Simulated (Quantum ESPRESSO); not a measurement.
# Energy and gap at +3 % biaxial strain: 1T-ZrSSe, 1 layer

**Set-up.** Quantum ESPRESSO 7.5 driven by ASE, PBE, GBRV ultrasoft, ESM (bc1); atomic heights clamped; cell area 12.124 Å² at zero strain.

| strain (%) | energy (meV a cell) | gap on the mesh (eV) |
| --- | --- | --- |
| −3 | 88.32 | 0.489 |
| −1.5 | 20.79 | 0.621 |
| 0 | 0.00 | 0.738 |
| +1.5 | 21.41 | 0.839 |

To predict: What are energy and gap at +3 %, and how stiff is the sheet?

**Worked estimate.** About zero, E'' = (20.79 + 21.41 − 2 × 0.00)/1.5² = 18.76 meV per %² and E' = (21.41 − 20.79)/3 = 0.21 meV per %. With E = A K ε², where K = (C11 + C22)/2 + C12 (C11 + C12 for a hexagonal sheet), K = 18.76 × 10/(2 × 12.124) × 16.02 = 124 N/m. The parabola gives E(+3 %) = 0.00 + 3 × (0.21) + 4.5 × 18.76 = 85.0 meV. Continuing the last slope, the gap is 2 × 0.839 − 0.738 = 0.940 eV.

**Check.** E = 80.9 meV and the gap 0.927 eV. The parabola misses by +4.1 meV, too high, since bonds soften under tension. The gap's line misses by +0.013 eV.

**Limits.** Clamped heights stiffen sheets with several planes. Semilocal gap, no spin-orbit coupling.

Run time: 2.8 min on 4 MPI ranks of Arm Neoverse V2, shared host (Quantum ESPRESSO, whole script of 5 runs, PBE, ZrSeS, k-mesh 12×12×1, cutoff 40 Ry).
